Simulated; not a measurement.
**Amorphous Si: valence band and core levels**

Wanted: XPS lines and valence band of amorphous Si, from a random start taken through short hot and cool dynamics.

Method: DFT, LDA, plane-wave PAW, default files, scalar-relativistic.

### Step 1. Starting point

The cell holds 30 atoms: 30 Si. Its edges and angles: a = 8.498 Å, b = 8.498 Å, c = 8.498 Å, α = 90.0°, β = 90.0°, γ = 90.0°. How the cell was made: glass; density 2.28 g/cm³; hottest run set to 2800 K; random start, relaxed, three short dynamics runs, relaxed.

### Step 2. Dynamics at 2800 K

A short run with the thermostat set to 2800 K, starting from rest and too brief to equilibrate, lets the random network rearrange; the cutoff and mesh are cut down, since only a plausible structure is wanted.

Contents of input.yaml:

```yaml
crystal:
  lattice:
    - [8.4978037057, 0.0, 0.0]
    - [0.0, 8.4978037057, 0.0]
    - [0.0, 0.0, 8.4978037057]
  atoms:
    - { symbol: Si, position: [0.231319703, 0.3884358189, 0.7796423398] }
    - { symbol: Si, position: [0.0944573959, 0.6140040203, 0.7061974577] }
    - { symbol: Si, position: [0.1906680579, 0.1161918016, 0.3139492311] }
    - { symbol: Si, position: [0.6147173427, 0.5198073791, 0.1015153496] }
    - { symbol: Si, position: [0.4613595945, 0.670088981, 0.4061009843] }
    - { symbol: Si, position: [0.6202718575, 0.9540298403, 0.628165177] }
    - { symbol: Si, position: [0.5442408344, 0.3126120633, 0.3921330496] }
    - { symbol: Si, position: [0.3584928918, 0.9342894242, 0.4853543036] }
    - { symbol: Si, position: [0.6839019547, 0.0648904679, 0.0827471208] }
    - { symbol: Si, position: [0.2080262144, 0.8673476501, 0.7247156612] }
    - { symbol: Si, position: [0.739179883, 0.6411570707, 0.3920816114] }
    - { symbol: Si, position: [0.6366389375, 0.4650291556, 0.8105983372] }
    - { symbol: Si, position: [0.813554719, 0.6130885247, 0.6685378777] }
    - { symbol: Si, position: [0.3762585434, 0.4675610867, 0.2418622207] }
    - { symbol: Si, position: [0.4628472412, 0.8081779493, 0.811468457] }
    - { symbol: Si, position: [0.1830651933, 0.1485673465, 0.6271051001] }
    - { symbol: Si, position: [0.0050148539, 0.0295158749, 0.814988731] }
    - { symbol: Si, position: [0.0709590798, 0.3955962976, 0.5221222298] }
    - { symbol: Si, position: [0.4749341233, 1.0783169035, 0.2686566817] }
    - { symbol: Si, position: [0.0751901535, 0.2577460145, -0.033514433] }
    - { symbol: Si, position: [0.6915320749, 0.1567938997, 0.8009245127] }
    - { symbol: Si, position: [0.8965359154, 0.1080542741, 0.2716904362] }
    - { symbol: Si, position: [0.6207582086, 0.7967040915, 0.0434391497] }
    - { symbol: Si, position: [0.7899648985, 0.8401850856, 0.8166164711] }
    - { symbol: Si, position: [0.9077993189, 0.3201795414, 0.7440864632] }
    - { symbol: Si, position: [0.4273088578, 0.5783715806, 0.6672086343] }
    - { symbol: Si, position: [0.4663621368, 0.2572566713, 0.6612894879] }
    - { symbol: Si, position: [0.7074180257, 0.917487222, 0.3533537273] }
    - { symbol: Si, position: [0.7974327916, 0.3916431101, 0.2758161262] }
    - { symbol: Si, position: [0.101383605, 0.3778683808, 0.2359929309] }
kpoints:
  mp_grid: { grid: [1, 1, 1] }
scf:
  occupations: { method: fermi_dirac, width: 0.1 }
  n_extra_bands: 21
hamiltonian:
  xc: lda
  pseudopotentials: { kind: paw }
output:
  forces: true
basis:
  ecutwfc: 320
md:
  timestep: 2.5
  n_steps: 150
  ensemble: nvt_langevin
  temperature: 2800
  seed: 0
```

The run is started by

```sh
dft run input.yaml --threads 8 --pin off --max-ram 40960MiB --backend cuda --events-out ev --progress --plain --runs-dir out
```

Numbers of over 12 decimals in the logs are rounded to 6 here.

The log of the run:

```text
Warning: md: disabling space-group detection — thermal motion breaks the input geometry's symmetry, so no spatial operation reduces the k-mesh or symmetrises the density; time reversal is kept, so that k and −k are solved as one point where they differ and the mesh holds both, and exact exchange and, on two spinor components, a DFT+U term hold to it where the run has them: on two components no moment then forms, and  [...]
Warning: basis.ecutwfc = 320 eV is below the records' recommended 420 eV, and the density's cutoff is lower with it unless basis.ecutrho_ratio is high enough to keep the records' density cutoff: compare with a run at a higher cutoff
scf.n_extra_bands = 21 over 60 filled bands (N_el = 120.0): the run solves 81 bands
Engine: dft, aarch64-unknown-linux-gnu
Pseudopotentials: kind: paw
Pseudopotential: Si, paw, valence charge 4, recommended cutoff 420 eV (normal), Si.paw
Functional definition: SPW92
  exchange = slater_x
  correlation = pw_c
[...]
Crystal: 30 atoms, lattice volume = 613.649 Å³
Basis set: ecut = 320 eV, 8025 PW (Γ)
Bands: 81, of which v1, the nominal top of the filled ones, is band 60 counted from 1 (59 counted from 0)
Symmetry: 1 space group operations
k-points: 1
Non-local potential: Si, projectors of the file, l = 0: 2, l = 1: 2, l = 2: 2
PAW form: soft (Blöchl's): semilocal exchange-correlation on the pseudo side does not see the compensation charge
PAW frozen core: Si, regenerated for the run's functional, and the local potential with it (the file was generated under x = pbe(κ = 0.804, μ = 0.219515), c = pbe(β = 0.066725))
PAW one-centre angular grid: Si, 110 points (default); XC on 64 Gauss nodes
Initial density: superposition of atomic densities (neutral atoms: chi_scale 0, normalization atom), corrected by the library's trained network
Initial wavefunctions: pseudopotential atomic-orbital guess
[...]
Functional: x = slater, c = lda
SCF iter   1: F=—  HF=-18251.582696 eV  |F-HF|=—  |Δ(HF+E_count)|=         —  Δρ=8.20e-3  dr2=8.30e-1  ethr=1.77e-3  ⟨swp⟩=9.0  Hψ=487  notcnv=0
preconditioner: auto → Resta (q_TF=auto, 2.079 Å⁻¹)  ε∞=6.3  [insulator: Δε(μ)=0.654 eV  Ē_g=7.118 eV  σ=0.100 eV  W_gap=0.93  n_scr=80 (ndim 8)  ℏωp=16.4 eV  f_vac=0.042  D(μ)=1.74/eV (n_scr^D=0)  ε∞_Penn≈6.3]
SCF iter   2: F=—  HF=-18251.384507 eV  |F-HF|=—  |Δ(HF+E_count)|=   1.98e-1  Δρ=4.29e-3  dr2=1.80e-1  ethr=6.91e-4  ⟨swp⟩=1.0  Hψ=94  notcnv=0
preconditioner: auto → LDOS  [insulator: Δε(μ)=0.592 eV  Ē_g=7.097 eV  σ=0.100 eV  W_gap=0.90  n_scr=80 (ndim 8)  ℏωp=16.4 eV  f_vac=0.042  D(μ)=2.29/eV (n_scr^D=6)  ε∞_Penn≈6.4  β→1.0]
[...]
SCF 1 converged in 10 iterations: F = -18251.336017 eV  dr2 = 2.11e-8
  greatest PAW one-centre occupation: 0.694 electrons in one spin orbital (limit 2), on the Si atom at site 2 (counted from 0), in its partial waves of l = 0
md step     0: t =     0.00 fs  T =     0.0 K  F+E_penalty+E_count = -18251.33601658 eV  E_kin = 0.000000 eV  (10 SCF iters)
[...]
SCF 2 converged in 7 iterations: F = -18251.332659 eV  dr2 = 5.34e-9
  greatest PAW one-centre occupation: 0.695 electrons in one spin orbital (limit 2), on the Si atom at site 2 (counted from 0), in its partial waves of l = 0
md step     1: t =     2.50 fs  T =   145.4 K  F+E_penalty+E_count = -18251.33265858 eV  E_kin = 0.563896 eV  (7 SCF iters)
[...]
eigensolver tolerance schedule calibrated: the retry pair's looser diagonalisation under-reported the residual by θ = 0.32 (0.11/decade); ethr = c·dr2/N_el runs at the constant in force after the calibration composes with the one it found (an armed cap, an earlier calibration), c = 9.0e-2
[...]
SCF 3 converged in 8 iterations: F = -18251.309012 eV  dr2 = 4.98e-9
md step     2: t =     5.00 fs  T =   301.7 K  F+E_penalty+E_count = -18251.30901162 eV  E_kin = 1.169905 eV  (8 SCF iters)
[... from here on, the SCF cycles and remarks between the steps are left out ...]
md step    33: t =    82.50 fs  T =  1435.4 K  F+E_penalty+E_count = -18246.90781871 eV  E_kin = 5.566015 eV  (6 SCF iters)
md step    34: t =    85.00 fs  T =  1339.5 K  F+E_penalty+E_count = -18246.93920896 eV  E_kin = 5.194446 eV  (6 SCF iters)
md step    35: t =    87.50 fs  T =  1487.4 K  F+E_penalty+E_count = -18246.89388834 eV  E_kin = 5.767871 eV  (7 SCF iters)
md step    36: t =    90.00 fs  T =  1457.9 K  F+E_penalty+E_count = -18246.75523608 eV  E_kin = 5.653413 eV  (6 SCF iters)
md step    37: t =    92.50 fs  T =  1494.6 K  F+E_penalty+E_count = -18246.58993368 eV  E_kin = 5.795845 eV  (7 SCF iters)
md step    38: t =    95.00 fs  T =  1684.9 K  F+E_penalty+E_count = -18246.49335333 eV  E_kin = 6.533743 eV  (7 SCF iters)
md step    39: t =    97.50 fs  T =  1811.1 K  F+E_penalty+E_count = -18246.47066575 eV  E_kin = 7.023089 eV  (7 SCF iters)
md step    40: t =   100.00 fs  T =  1929.5 K  F+E_penalty+E_count = -18246.42939240 eV  E_kin = 7.482205 eV  (9 SCF iters)
md step    41: t =   102.50 fs  T =  1967.6 K  F+E_penalty+E_count = -18246.32548542 eV  E_kin = 7.629803 eV  (7 SCF iters)
md step    42: t =   105.00 fs  T =  1971.6 K  F+E_penalty+E_count = -18246.18059099 eV  E_kin = 7.645580 eV  (7 SCF iters)
md step    43: t =   107.50 fs  T =  2115.6 K  F+E_penalty+E_count = -18245.99933794 eV  E_kin = 8.204008 eV  (7 SCF iters)
md step    44: t =   110.00 fs  T =  2052.3 K  F+E_penalty+E_count = -18245.77211974 eV  E_kin = 7.958488 eV  (7 SCF iters)
md step    45: t =   112.50 fs  T =  1876.0 K  F+E_penalty+E_count = -18245.52505650 eV  E_kin = 7.274582 eV  (7 SCF iters)
md step    46: t =   115.00 fs  T =  1780.9 K  F+E_penalty+E_count = -18245.28073506 eV  E_kin = 6.906015 eV  (7 SCF iters)
md step    47: t =   117.50 fs  T =  1887.2 K  F+E_penalty+E_count = -18245.06470823 eV  E_kin = 7.318333 eV  (7 SCF iters)
md step    48: t =   120.00 fs  T =  1958.7 K  F+E_penalty+E_count = -18244.86354893 eV  E_kin = 7.595422 eV  (8 SCF iters)
md step    49: t =   122.50 fs  T =  2023.7 K  F+E_penalty+E_count = -18244.67531906 eV  E_kin = 7.847522 eV  (7 SCF iters)
md step    50: t =   125.00 fs  T =  2141.1 K  F+E_penalty+E_count = -18244.51909095 eV  E_kin = 8.302577 eV  (9 SCF iters)
md step    51: t =   127.50 fs  T =  2306.6 K  F+E_penalty+E_count = -18244.34321171 eV  E_kin = 8.944447 eV  (7 SCF iters)
md step    52: t =   130.00 fs  T =  2415.0 K  F+E_penalty+E_count = -18244.18482127 eV  E_kin = 9.365068 eV  (7 SCF iters)
md step    53: t =   132.50 fs  T =  2346.8 K  F+E_penalty+E_count = -18244.04263735 eV  E_kin = 9.100364 eV  (7 SCF iters)
md step    54: t =   135.00 fs  T =  2492.8 K  F+E_penalty+E_count = -18243.88166489 eV  E_kin = 9.666438 eV  (7 SCF iters)
md step    55: t =   137.50 fs  T =  2448.0 K  F+E_penalty+E_count = -18243.73176756 eV  E_kin = 9.492991 eV  (8 SCF iters)
md step    56: t =   140.00 fs  T =  2475.4 K  F+E_penalty+E_count = -18243.62736556 eV  E_kin = 9.599292 eV  (7 SCF iters)
[...]
SCF iter   1: F=—  HF=-18243.560882 eV  |F-HF|=—  |Δ(HF+E_count)|=         —  Δρ=4.59e-4  dr2=2.09e-3  ethr=2.18e-5  ⟨swp⟩=4.0  Hψ=187  notcnv=0
[...]
SCF iter   7: F=-18243.559867 eV  HF=-18243.559867 eV  |F-HF|=1.84e-8  |Δ(HF+E_count)|=   1.80e-8  Δρ=1.16e-6  dr2=2.40e-8  ethr=2.50e-11  ⟨swp⟩=5.0  Hψ=280  notcnv=0
SCF 58 converged in 7 iterations: F = -18243.559867 eV  dr2 = 2.40e-8
[...]
md step    57: t =   142.50 fs  T =  2424.4 K  F+E_penalty+E_count = -18243.55986687 eV  E_kin = 9.401245 eV  (7 SCF iters)
[...]
SCF iter   1: F=—  HF=-18243.529400 eV  |F-HF|=—  |Δ(HF+E_count)|=         —  Δρ=5.09e-4  dr2=2.25e-3  ethr=1.74e-5  ⟨swp⟩=6.0  Hψ=243  notcnv=0
[...]
SCF iter   2: F=—  HF=-18243.529374 eV  |F-HF|=—  |Δ(HF+E_count)|=   2.57e-5  Δ
```

Elapsed: 22 s, on 1 × NVIDIA GB200 with 8 threads of Arm Neoverse V2, shared host; peak memory 1 GiB; 41 s of CPU time.

The trajectory, sampled:

| time (fs) | T (K) | potential (meV/atom) |
| --- | --- | --- |
| 0.0 | 0 | 0.0 |
| 25.0 | 929 | 52.3 |
| 50.0 | 1168 | 130.8 |
| 75.0 | 1153 | 145.4 |
| 100.0 | 1929 | 163.6 |
| 125.0 | 2141 | 227.2 |
| 150.0 | 2298 | 265.3 |
| 175.0 | 2221 | 327.5 |
| 200.0 | 2155 | 353.7 |
| 225.0 | 2284 | 296.7 |
| 250.0 | 2113 | 278.5 |
| 275.0 | 2504 | 304.0 |
| 300.0 | 2451 | 340.0 |
| 325.0 | 2889 | 270.0 |
| 350.0 | 2600 | 288.7 |
| 375.0 | 1946 | 304.7 |

Mean square displacement at the end: Si 2.3 Å².

Positions (Å) and forces (eV/Å) at 375.0 fs:

```xyz
30
Lattice="8.498 0.000 0.000 0.000 8.498 0.000 0.000 0.000 8.498" Properties=species:S:1:pos:R:3:forces:R:3 pbc="T T T"
Si    3.817    2.432    6.819   -0.561   -0.023    0.793
Si    1.288    5.799    5.506   -0.131   -1.357   -0.410
Si    2.059    1.614    2.012   -1.571   -0.652    0.273
Si    5.402    5.065    1.175    0.486   -0.498   -0.348
Si    4.531    6.339    3.077    0.661   -0.111   -0.006
Si    5.139    8.971    3.711   -0.789    0.762   -0.550
Si    6.336    4.483    3.486    0.024    0.054    0.645
Si    4.074    8.744    1.740    0.478   -0.252   -1.029
Si    6.190    1.015   -1.046   -1.940   -1.314    0.553
Si    2.865    7.502    5.466    0.660    0.422    0.194
Si    7.205    6.846    4.245    0.689   -2.947   -1.496
Si    3.384    5.200    6.628    0.645   -1.518   -0.787
Si    6.870    5.171    7.380   -1.089    0.698   -0.202
Si    3.548    3.346    1.843    0.244    2.287   -0.332
Si    5.439    6.361    5.821   -0.487    0.304    0.081
Si    3.151    1.491    4.675   -0.603    0.337    0.774
Si    0.189    1.743    4.605    0.241   -0.530    2.637
Si    0.049    3.441    2.965    1.729    2.940    1.828
Si    5.486   10.804    2.217    0.630   -0.512   -0.271
Si    1.111    3.440   -1.681    0.448   -0.357   -0.102
Si    6.576    0.108    5.311   -0.175    1.932    2.829
Si    8.068    1.339    2.391   -0.073   -2.617   -1.546
Si    5.691    7.526    0.318   -1.406   -0.416   -2.784
Si    8.717    7.716    6.004    0.106    1.347   -0.304
Si    7.222    2.890    6.981    1.157    1.458   -1.434
Si    2.054    3.676    4.592    0.015   -0.196   -0.042
Si    5.322    3.584    5.542    1.006    0.725   -0.117
Si    6.819    7.776    2.070    1.521    0.656    3.098
Si    7.444    3.271    1.066   -1.414    0.171   -1.976
Si    1.562    3.689    0.774   -0.499   -0.790    0.031
```

From the last frames. Table of pair distribution g(r), Si–Si by r; read off at these points:

| r (Å) | pair distribution g(r), Si–Si |
| --- | --- |
| 0.04 | 0 |
| 0.26 | 0 |
| 0.41 | 0 |
| 0.63 | 0 |
| 0.86 | 0 |
| 1.08 | 0 |
| 1.23 | 0 |
| 1.45 | 0 |
| 1.67 | 0 |
| 1.90 | 0 |
| 2.04 | 0.218 |
| 2.27 | 1.28 |
| 2.42 | 3.47 |
| 2.49 | 2.44 |
| 2.64 | 1.86 |
| 2.86 | 1.31 |
| 3.09 | 0.517 |
| 3.16 | 1.08 |
| 3.31 | 0.866 |
| 3.46 | 0.656 |
| 3.68 | 0.889 |
| 3.90 | 0.934 |
| 3.98 | 1.14 |
| 4.05 | 0.822 |
| 4.20 | 1.15 |
| 4.28 | 0.968 |
| 4.50 | 0.919 |
| 4.72 | 1.14 |
| 4.87 | 0.984 |
| 5.09 | 0.984 |
| 5.24 | 1.28 |
| 5.32 | 0.981 |
| 5.54 | 1.02 |
| 5.69 | 0.789 |
| 5.91 | 1.11 |

Beyond half the shortest lattice vector, 4.2 Å, g(r) counts periodic images.

This step gave:

| Quantity | Value |
| --- | --- |
| free energy | -18242.1941 eV |
| energy at zero smearing | -18241.9829 eV |
| smearing term TS | 0.4225 eV |
| Fermi energy | 5.681 eV |
| gap by band count | 0.2129 eV |
| symmetry operations | 1 |

(Part 1 of 6 ends here.)

[Logs are printed without paths, hosts, clocks, repeated set-up lines and the standing remarks that a program may print on its own settings, such as how far it seeks lower states.]

[Hosts, paths, dates, database ids (printed as entryN), source tags and the programs' standing remarks are cut or masked in the printed files.]

[Maps of the electrostatic potential energy from the program leave out the sawtooth potential of an applied field or a dipole correction, so their vacuum need not be flat; work functions include it.]
